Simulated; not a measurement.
## GeF2 (model cell, started as fluorite): a soft mode frozen in

Aim: this structure of GeF2 (model cell, started as fluorite) is to be tested for unstable modes, and one is followed downhill.

Calculated with an electronic-structure code; DFT PBEsol, scalar-relativistic, plane waves, PAW.

The structure was built from a prototype and need not be the compound's stable phase.

### 1. Set-up

The structure is cubic, space group Fm-3m (No. 225). The conventional cell has a = 5.453 Å, b = 5.453 Å, c = 5.453 Å, α = 90.00°, β = 90.00°, γ = 90.00°. Nearest to Ge lie 8 F at 2.36 Å. Nearest to F lie 4 Ge at 2.36 Å. Farther neighbours and most contacts between anions are not listed.

### 2. Response at finite wavevector

The cell comes from relaxations at this level that are not shown. Stability and thermal properties need the whole zone. Linear response on a 4×4×4 q mesh gives force constants as far as a supercell of that size would, and the tensors from the zone-centre run are typed in so that the long-range dipole term is interpolated apart.

Contents of input.yaml:

```yaml
crystal:
  lattice:
    - [0.0, 2.7266772251, 2.7266772251]
    - [2.7266772251, 0.0, 2.7266772251]
    - [2.7266772251, 2.7266772251, 0.0]
  atoms:
    - { symbol: Ge, position: [0.0, 0.0, 0.0] }
    - { symbol: F, position: [0.25, 0.25, 0.25] }
    - { symbol: F, position: [0.75, 0.75, 0.75] }
kpoints:
  mp_grid: { grid: [8, 8, 8] }
hamiltonian:
  xc: pbesol
scf:
  occupations: { method: fixed }
output:
  eigenvalues: true
phonons:
  method: dfpt
  qmesh: [4, 4, 4]
  temperatures: { t_max: 1000, t_step: 50 }
  qpath:
    path:
      - [[0.0, 0.0, 0.0], [0.5, 0.0, 0.5], [0.625, 0.25, 0.625]]
      - [[0.375, 0.375, 0.75], [0.0, 0.0, 0.0], [0.5, 0.5, 0.5], [0.5, 0.25, 0.75], [0.5, 0.0, 0.5]]
    npoints: 10
  non_analytic_term:
    high_frequency_dielectric_tensor: [[3.8954, 0.0, 0.0], [0.0, 3.8954, 0.0], [0.0, 0.0, 3.8954]]
    born_effective_charges:
      - { species: Ge, tensor: [[3.5123, 0.0, 0.0], [0.0, 3.5123, 0.0], [0.0, 0.0, 3.5123]] }
      - { species: F, tensor: [[-1.7561, 0.0, 0.0], [0.0, -1.7561, 0.0], [0.0, 0.0, -1.7561]] }
      - { species: F, tensor: [[-1.7561, 0.0, 0.0], [0.0, -1.7561, 0.0], [0.0, 0.0, -1.7561]] }
    source: "zone-centre run at this cell"
```

Command:

```bash
> dft run input.yaml --threads 4 --pin off --max-ram 7168MiB --backend cpu --events-out ev --progress --plain --runs-dir out
```

Numbers of over 12 decimals in the logs are rounded to 6 here.

Log:

```text
Warning: phonons: the dynamical matrix that this run interpolates holds no multipole term above the dipole-dipole one, and a site of this crystal is no centre of inversion, so its interpolated transverse optical and acoustic branches and sound speeds can stay off near Gamma, and the density of states and the thermodynamics with them. What a run solves at a wave vector of phonons.qpoints, Gamma apart, where the deck admits one, is free of this, and under fd what a larger phonons.supercell samples
Engine: dft, aarch64-unknown-linux-gnu
Pseudopotentials: kind: paw
Pseudopotential: Ge, paw, valence charge 14, recommended cutoff 420 eV (normal), Ge.paw
Pseudopotential: F, paw, valence charge 7, recommended cutoff 420 eV (normal), F.paw
Functional definition: PBEsol
  exchange = pbesol_x
  correlation = pbesol_c
Crystal: 3 atoms, lattice volume = 40.544 Å³
Basis set: ecut = 420 eV, 821 PW (Γ), exchange–correlation on 54×54×54 points (8 copies of the dense FFT grid, shifted against one another)
Bands: 18, of which v1, the nominal top of the filled ones, is band 14 counted from 1 (13 counted from 0)
Symmetry: 48 space group operations
k-points: 29 of 512
Non-local potential: Ge, projectors of the file, l = 0: 2, l = 1: 2, l = 2: 3, l = 3: 1
Non-local potential: F, projectors of the file, l = 0: 2, l = 1: 2, l = 2: 1
PAW form: soft (Blöchl's): semilocal exchange-correlation on the pseudo side does not see the compensation charge
PAW frozen core: Ge, regenerated for the run's functional, and the local potential with it (the file was generated under x = pbe(κ = 0.804, μ = 0.219515), c = pbe(β = 0.066725))
PAW frozen core: F, regenerated for the run's functional, and the local potential with it (the file was generated under x = pbe(κ = 0.804, μ = 0.219515), c = pbe(β = 0.066725))
PAW one-centre angular grid: Ge, 590 points (default); XC on 64 Gauss nodes
PAW one-centre angular grid: F, 110 points (default); XC on 64 Gauss nodes
Initial density: superposition of atomic densities (neutral atoms: chi_scale 0, normalization atom), corrected by the library's trained network
Initial wavefunctions: pseudopotential atomic-orbital guess
Functional: x = pbesol(κ = 0.804, μ = 0.123457), c = pbesol(β = 0.046)
SCF iter   1: F=—  HF=-5854.497155 eV  |F-HF|=—  |Δ(HF+E_count)|=         —  Δρ=1.39e-2  dr2=4.97e-2  ethr=1.77e-3  ⟨swp⟩=3.9  Hψ=2104  notcnv=0  defer=38
preconditioner: auto → none  [insulator: Δε(μ)=3.585 eV  Ē_g=20.188 eV  n_scr=14 (ndim 8)  ℏωp=30.9 eV  f_vac=0.119  ε∞_Penn≈3.3]
SCF iter   2: F=—  HF=-5854.489183 eV  |F-HF|=—  |Δ(HF+E_count)|=   7.97e-3  Δρ=8.49e-3  dr2=1.94e-2  ethr=1.77e-4  ⟨swp⟩=2.0  Hψ=1087  notcnv=0  defer=44
SCF iter   3: F=—  HF=-5854.483689 eV  |F-HF|=—  |Δ(HF+E_count)|=   5.49e-3  Δρ=6.55e-4  dr2=1.24e-4  ethr=6.92e-5  ⟨swp⟩=2.0  Hψ=776  notcnv=0  defer=48
SCF iter   4: F=—  HF=-5854.483762 eV  |F-HF|=—  |Δ(HF+E_count)|=   7.30e-5  Δρ=2.03e-4  dr2=8.52e-6  ethr=4.42e-7  ⟨swp⟩=2.0  Hψ=743  notcnv=0  defer=46
SCF iter   5: F=—  HF=-5854.483775 eV  |F-HF|=—  |Δ(HF+E_count)|=   1.36e-5  Δρ=3.09e-5  dr2=1.71e-7  ethr=3.04e-8  ⟨swp⟩=2.1  Hψ=740  notcnv=0  defer=7
SCF iter   6: F=—  HF=-5854.483777 eV  |F-HF|=—  |Δ(HF+E_count)|=   1.71e-6  Δρ=6.98e-6  dr2=1.19e-8  ethr=6.10e-10  ⟨swp⟩=2.0  Hψ=925  notcnv=0
SCF iter   7: F=—  HF=-5854.483777 eV  |F-HF|=—  |Δ(HF+E_count)|=   8.78e-9  Δρ=1.21e-6  dr2=2.48e-10  ethr=4.24e-11  ⟨swp⟩=2.0  Hψ=922  notcnv=0
SCF iter   8: F=-5854.483777 eV  HF=-5854.483777 eV  |F-HF|=1.82e-12  |Δ(HF+E_count)|=  1.82e-12  Δρ=1.00e-7  dr2=1.90e-12  ethr=1.00e-12  ⟨swp⟩=5.7  Hψ=2992  notcnv=0
SCF 1 converged in 8 iterations: F = -5854.483777 eV  dr2 = 1.90e-12
  greatest PAW one-centre occupation: 0.999 electrons in one spin orbital (limit 2), on the Ge atom at site 0 (counted from 0), in its partial waves of l = 2
NSCF: frozen V_eff on 29 k-points
NSCF: frozen V_eff on 59 k-points
DFPT response loops at q = (0, 0, 0) (fractional): preconditioner auto → none (the input reference at scf.mixing.eps_inf says where Resta's filter doesn't serve); β = 0.50; Broyden in place of MSR1
NSCF: frozen V_eff on 576 k-points
DFPT response loops at q = (0, 0, 0.25) (fractional): mixed as the last ones told, above
NSCF: frozen V_eff on 300 k-points
DFPT response loops at q = (0, 0, -0.5) (fractional): preconditioner auto → Resta (q_TF=auto, 2.565 Å⁻¹)  ε∞=4.0 (no band partly filled); β = 1.00, the filter's whole step (`scf.mixing.beta` (0.50) is not read by the response loops at its default; to damp them type it under 1.00, their step now; it binds the ground state too); Broyden in place of MSR1
NSCF: frozen V_eff on 328 k-points
DFPT response loops at q = (0, 0.25, 0.25) (fractional): preconditioner auto → none (the input reference at scf.mixing.eps_inf says where Resta's filter doesn't serve); β = 0.50; Broyden in place of MSR1
NSCF: frozen V_eff on 1024 k-points
DFPT response loops at q = (0, 0.25, -0.5) (fractional): mixed as the last ones told, above
NSCF: frozen V_eff on 576 k-points
DFPT response loops at q = (0, 0.25, -0.25) (fractional): mixed as the last ones told, above
NSCF: frozen V_eff on 190 k-points
DFPT response loops at q = (0, -0.5, -0.5) (fractional): preconditioner auto → Resta (q_TF=auto, 2.565 Å⁻¹)  ε∞=4.0 (no band partly filled); β = 1.00, the filter's whole step (`scf.mixing.beta` (0.50) is not read by the response loops at its default; to damp them type it under 1.00, their step now; it binds the ground state too); Broyden in place of MSR1
NSCF: frozen V_eff on 328 k-points
DFPT response loops at q = (0.25, -0.5, -0.25) (fractional): preconditioner auto → none (the input reference at scf.mixing.eps_inf says where Resta's filter doesn't serve); β = 0.50; Broyden in place of MSR1
SCF converged after 8 iterations
Free energy (F): -5854.483777 eV
Harris-Foulkes:  -5854.483777 eV  (|F-HF|=1.82e-12)
Internal energy: -5854.483777 eV  (E = F + TS)
E sigma→0 (E₀):  -5854.483777 eV
Fermi energy:    4.910903 eV
--- Per-component energies (eV) ---
  E_band       = -231.035448
  E_kinetic    = 518.846992
  E_local      = -3404.047316  (includes V_loc(G=0)·N_el)
  E_nonlocal   = 559.353327
  E_hartree    = 1393.707958
  E_xc         = -231.304145
  E_vxc        = -265.966512  (∫ρ·V_xc dr)
  E_paw        = -2356.379707  (= ΣΔE_a)
  E_vpaw       = -426.641552  (= ΣTr[D̂ρ^β])
  E_aug_tail   = 0.003664  (compensation charges beyond the density's cutoff)
  E_ewald      = -2335.667371
  E_core_change = 1.002821  (= ΣΔE_core)
  E_smearing   = -0.000000  (= −TS)
  E_closure    = 0.000000  (closes the sum)
  Σ components = -5854.483777   (vs F -5854.483777, Δ=0.00e0)
--- Band table (eV; the first three rows and the last of 29) ---
  k-point 0: bands = [... 10 lower, 1.1081, 2.1895, 2.1895, 2.1895, 10.3325, 10.3325, 10.3325, 16.0928]
  k-point 1: bands = [... 10 lower, 1.1041, 2.1215, 2.1215, 2.8652, 10.0713, 10.4917, 10.4917, 16.7800]
  k-point 2: bands = [... 10 lower, 1.1060, 1.9483, 1.9483, 3.8885, 9.7442, 10.8869, 10.8869, 17.8994]
  k-point 28: bands = [... 10 lower, 1.1266, 2.7500, 2.7744, 4.8833, 10.3942, 10.3942, 12.0363, 14.3374]
--- Phonons (Γ-DFPT): 2 representative perturbations + reference (Σ response iterations 7) ---
  ASR residual: 2.097e-5 → 0.000e0 eV/Å²; symmetrization residual: 1.530e-7 eV/Å²
  ASR residual per site (eV/Å²): 2.10e-5 6.13e-6 6.13e-6
  Γ frequencies (cm⁻¹): -112.55 -112.55 -112.55 0.00 0.00 0.00 260.59 260.59 260.59
--- Phonons (arbitrary-q DFPT): 8 irreducible q on the 4×4×4 mesh ---
  q = [0.0000, 0.0000, 0.0000] (star 1, of the zone-centre solve; hermiticity 1.15e-7, symmetrization 1.52e-12): -112.55 -112.55 -112.55 -0.00 0.00 0.00 260.59 260.59 260.59
  q = [0.0000, 0.0000, 0.2500] (star 8, 2 solved perturbations on 288 of 512 k-point pairs; hermiticity 7.99e-7, symmetrization 1.26e-12): -115.38 -115.38 74.21 74.21 115.44 216.18 240.91 240.91 353.15
  q = [0.0000, 0.0000, -0.5000] (star 4, 2 solved perturbations on 150 of 512 k-point pairs; hermiticity 1.26e-6, symmetrization 1.21e-12): -124.53 -124.53 47.78 116.82 116.82 216.24 216.24 237.34 312.20
  q = [0.0000, 0.2500, 0.2500] (star 6, 4 solved perturbations in 528 linear systems a pass and spin channel, the states on 164 of 512 k-point pairs; hermiticity 1.22e-6, symmetrization 4.42e-13): -130.44 -130.44 56.51 56.51 160.22 193.30 229.41 229.41 370.36
  q = [0.0000, 0.2500, -0.5000] (star 24, 4 solved perturbations in 1600 linear systems a pass and spin channel, the states on 512 of 512 k-point pairs; hermiticity 8.37e-7, symmetrization 1.21e-13): -126.83 -111.73 62.59 112.44 127.13 182.58 193.56 217.66 346.27
  q = [0.0000, 0.2500, -0.2500] (star 12, 4 solved perturbations in 904 linear systems a pass and spin channel, the states on 288 of 512 k-point pairs; hermiticity 9.26e-7, symmetrization 7.38e-13): -131.90 -113.30 86.35 130.66 138.57 175.22 202.61 226.89 341.94
  q = [0.0000, -0.5000, -0.5000] (star 3, 4 solved perturbations in 308 linear systems a pass and spin channel, the states on 95 of 512 k-point pairs; hermiticity 1.65e-6, symmetrization 5.97e-13): -126.88 -126.88 24.58 91.49 91.49 176.16 176.16 230.02 359.49
  q = [0.2500, -0.5000, -0.2500] (star 6, 4 solved perturbations in 502 linear systems a pass and spin channel, the states on 164 of 512 k-point pairs; hermiticity 2.03e-6, symmetrization 7.65e-13): -118.54 66.61 69.57 72.25 72.25 185.08 185.08 193.52 348.90
  sum rule: each row above includes the acoustic sum rule's correction from the zone centre's row sums; it moved no ω² by more than (0.30 cm⁻¹)²
  mesh force constants: q→R imaginary residual 6.62e-18; ASR residual 2.097e-5 → 0.000e0 eV/Å²; symmetrization residual 3.553e-15 eV/Å²
  interpolated dispersion: 63 rows × 9 modes
  density of states and harmonic sums: on the 20×20×20 q-mesh, interpolated from the force constants of a 4×4×4 supercell (with the dipole–dipole term of supplied tensors)
  largest difference from the sums on the solved wave vectors: F 9.20e-3 eV, S 1.24e-5 and C_V 4.29e-6 eV/K
  zero-point energy: 0.077845 eV/cell   skipped modes (ω ≤ 0): 517, of them read as no rigid motion or as one in doubt: 514 (2.005e0 modes/cell left out, lowest -143.42 cm⁻¹)   left out of the sums: 2.23e-1 of the cell's modes: C_V's classical limit lies that fraction below 3 k_B per atom; for a crystal, a wire or a layer, F and S can be off by more, and a phonons.interpolated_qmesh denser along its periods is the remedy for the sampling
```

Wall time 1.8 min (4 threads of Arm Neoverse V1, shared host); peak memory 1.2 GiB; 6.9 min of CPU time.

Reading the cycles: dr2 is the Hartree energy of the density residual (eV), the measure of convergence; HF is the Harris–Foulkes estimate of the energy, which meets the free energy F at convergence.

Numbers from this step:

* gap on the k-mesh: 3.707 eV
* volume per atom: 13.51 Å³
* sum-rule residual before enforcement: 2.10e-5 eV/Å²
* lowest frequency on the path: -143.4 cm⁻¹
* point group: m-3m
* highest frequency on the path or at a solved wavevector: 376 cm⁻¹
* highest optical mode at the zone centre (no LO-TO term): 260.6 cm⁻¹
* lowest optical zone-centre mode: -112.5 cm⁻¹
* lowest mode on the q mesh (acoustic modes at Γ apart): -131.9 cm⁻¹

Frequencies (cm⁻¹) solved at each irreducible wavevector; negative means imaginary. Frequencies by wavevector, by row:

| q in reciprocal lattice units | star | mode 1 | mode 2 | mode 3 | mode 4 | mode 5 | mode 6 | mode 7 | mode 8 | mode 9 |
| --- | --- | --- | --- | --- | --- | --- | --- | --- | --- | --- |
| 0 0 0 | 1 | -112.5 | -112.5 | -112.5 | 0 | 0 | 0 | 260.6 | 260.6 | 260.6 |
| 0 0 0.25 | 8 | -115.4 | -115.4 | 74.2 | 74.2 | 115.4 | 216.2 | 240.9 | 240.9 | 353.1 |
| 0 0 -0.5 | 4 | -124.5 | -124.5 | 47.8 | 116.8 | 116.8 | 216.2 | 216.2 | 237.3 | 312.2 |
| 0 0.25 0.25 | 6 | -130.4 | -130.4 | 56.5 | 56.5 | 160.2 | 193.3 | 229.4 | 229.4 | 370.4 |
| 0 0.25 -0.5 | 24 | -126.8 | -111.7 | 62.6 | 112.4 | 127.1 | 182.6 | 193.6 | 217.7 | 346.3 |
| 0 0.25 -0.25 | 12 | -131.9 | -113.3 | 86.3 | 130.7 | 138.6 | 175.2 | 202.6 | 226.9 | 341.9 |
| 0 -0.5 -0.5 | 3 | -126.9 | -126.9 | 24.6 | 91.5 | 91.5 | 176.2 | 176.2 | 230 | 359.5 |
| 0.25 -0.5 -0.25 | 6 | -118.5 | 66.6 | 69.6 | 72.2 | 72.2 | 185.1 | 185.1 | 193.5 | 348.9 |

Interpolated from a 4×4×4 q mesh, with the LO-TO term (at Γ the limit along the path; where Γ stands inside the path, tables give the limit on arrival). The phonon branches at the labelled points (cm⁻¹):

| point | branch 1 | branch 2 | branch 3 | branch 4 | branch 5 | branch 6 | branch 7 | branch 8 | branch 9 |
| --- | --- | --- | --- | --- | --- | --- | --- | --- | --- |
| Γ | -113 | -113 | 0 | 0 | 0 | 261 | 261 | 261 | 376 |
| halfway | -130 | -130 | 56 | 56 | 160 | 193 | 229 | 229 | 370 |
| X | -127 | -127 | 25 | 92 | 92 | 176 | 176 | 230 | 360 |
| halfway | -124 | -109 | 37 | 73 | 107 | 172 | 184 | 222 | 357 |
| U | -120 | -68 | -41 | 70 | 140 | 160 | 198 | 202 | 352 |
| jump to K | -120 | -68 | -41 | 70 | 140 | 160 | 198 | 202 | 352 |
| halfway | -114 | -105 | 69 | 107 | 139 | 192 | 224 | 237 | 345 |
| Γ | -113 | -113 | 0 | 0 | 0 | 261 | 261 | 261 | 376 |
| halfway | -115 | -115 | 74 | 74 | 115 | 216 | 241 | 241 | 353 |
| L | -124 | -124 | 48 | 117 | 117 | 216 | 216 | 237 | 312 |
| halfway | -117 | -115 | 44 | 130 | 131 | 184 | 188 | 222 | 338 |
| W | -118 | 67 | 70 | 72 | 72 | 185 | 185 | 194 | 349 |
| halfway | -122 | -93 | 45 | 84 | 96 | 176 | 184 | 214 | 354 |
| X | -127 | -127 | 25 | 92 | 92 | 176 | 176 | 230 | 360 |

The phonon branches as a text plot (rows in cm⁻¹):

```
    365 |****************         **********                  ***
    344 |                *********          ***       ********
    322 |                                      *******
    300 |
    279 |
    257 |***                      *********
    235 |   ****    ***        *****      ************         **
    214 |    ** ****   *** *******          ********* ***    **
    192 |      ******  ***** ** *                   **** ******
    170 |      **    ***********                       **   *****
    149 |                 ***  **
    127 |    **  *      **   *** *           *   ********
    105 |   *          *    *   * **       ** ***        *   **
     84 |        *******   ***** *        * ** *         * ******
     62 |  *   **       ***     *****    * *    *        ****
     41 | * ***     *  *          ****    *      ********    **
     19 | **         ** *           **  **                     **
     -3 |*                            **
    -24 |                                                *
    -46 |                **                                 *
    -68 |                **                                  *
    -89 |               *                               *
   -111 |******        * ********************      *************
   -133 |      **********   ****             *******          ***
         Γ           X  U|K            Γ         L        W     X
```

Symmetry leaves 8 wavevectors to solve. The lowest mode among them, the acoustic zeros apart, lies at q = (0, 0.25, -0.25) and is imaginary, 131.9i cm⁻¹, so the energy falls along it. Between them the interpolated path dips to 143i cm⁻¹.

### 3. The mode frozen in, largest atomic shift 0 Å

The mode followed lies at q = (0, 0.25, 0.25) with frequency 130.4i cm⁻¹ and is 2-fold degenerate, one of the unstable modes though not the softest. At small amplitude the distorted cell has space group no. 51 by a symmetry search on the positions. The undistorted cell that holds it gives the zero of energy on the same k mesh.

System of this step: GeF2 (model cell, started as fluorite). It takes space group Fm-3m (No. 225, cubic). The conventional cell has a = 5.453 Å, b = 5.453 Å, c = 5.453 Å, α = 90.00°, β = 90.00°, γ = 90.00°. Nearest to Ge lie 8 F at 2.36 Å. Nearest to F lie 4 Ge at 2.36 Å. Farther neighbours and most contacts between anions are not listed.

Contents of input.yaml:

```yaml
crystal:
  lattice:
    - [0.0, -2.7266772251, -2.7266772251]
    - [0.0, 2.7266772251, -2.7266772251]
    - [10.9067089003, 0.0, 0.0]
  atoms:
    - { symbol: Ge, position: [0.5, 0.5, 0.75] }
    - { symbol: Ge, position: [0.5, 0.5, 0.25] }
    - { symbol: Ge, position: [0.0, 0.0, 0.5] }
    - { symbol: Ge, position: [0.0, 0.0, 0.0] }
    - { symbol: F, position: [0.0, 0.5, 0.875] }
    - { symbol: F, position: [0.0, 0.5, 0.375] }
    - { symbol: F, position: [0.5, 0.0, 0.625] }
    - { symbol: F, position: [0.5, 0.0, 0.125] }
    - { symbol: F, position: [0.0, 0.5, 0.125] }
    - { symbol: F, position: [0.0, 0.5, 0.625] }
    - { symbol: F, position: [0.5, 0.0, 0.875] }
    - { symbol: F, position: [0.5, 0.0, 0.375] }
kpoints:
  mp_grid: { grid: [6, 6, 2] }
hamiltonian:
  xc: pbesol
scf:
  occupations: { method: gaussian, width: 0.02 }
output:
  forces: true
  stress: true
  eigenvalues: true
```

Log:

```text
[...]
Crystal: 12 atoms, lattice volume = 162.178 Å³
Basis set: ecut = 420 eV, 3245 PW (Γ), exchange–correlation on 54×54×150 points (8 copies of the dense FFT grid, shifted against one another)
Bands: 68, of which v1, the nominal top of the filled ones, is band 56 counted from 1 (55 counted from 0)
Symmetry: 64 space group operations
[...]
k-points: 20 of 72
[...]
k-point 0: bands = [... 52 lower, 2.8624, 3.7023, 3.7023, 4.5724, 8.6179, 9.0363, 9.0363, 10.3325, ... 5 higher]
  k-point 1: bands = [... 52 lower, 2.8024, 2.8024, 4.3505, 4.3505, 8.6521, 8.6521, 9.8228, 9.8228, ... 5 higher]
  k-point 2: bands = [... 52 lower, 2.9051, 4.1392, 4.1392, 4.7185, 9.1243, 9.3343, 9.3343, 10.0019, ... 5 higher]
  k-point 19: bands = [... 52 lower, 4.7311, 4.7311, 4.7311, 4.7311, 9.1828, 9.1828, 9.1828, 9.1828, ... 5 higher]
[key lines of the parts left out:]
SCF converged after 7 iterations
Free energy (F): -23417.935986 eV
Fermi energy:    6.764432 eV
P = ⅓ Tr σ = 0.0013 GPa (0.013 kbar)
```

Run time: 3.5 s. Hardware: 4 threads; peak memory 0.61 GiB; 13 s of CPU time.

This step gave:

| Quantity | Value |
| --- | --- |
| pressure | 0.001255 GPa |
| energy from the undistorted cell | 0 meV/atom |

At this level the gap is 3.71 eV on the k-mesh of the self-consistent run, which can miss the band edges.

[end of part 1 of 2]

[Logs are printed without paths, hosts, clocks, repeated set-up lines and the standing remarks that a program may print on its own settings, such as how far it seeks lower states.]

[Hosts, paths, dates, database ids (printed as entryN), source tags and the programs' standing remarks are cut or masked in the printed files.]
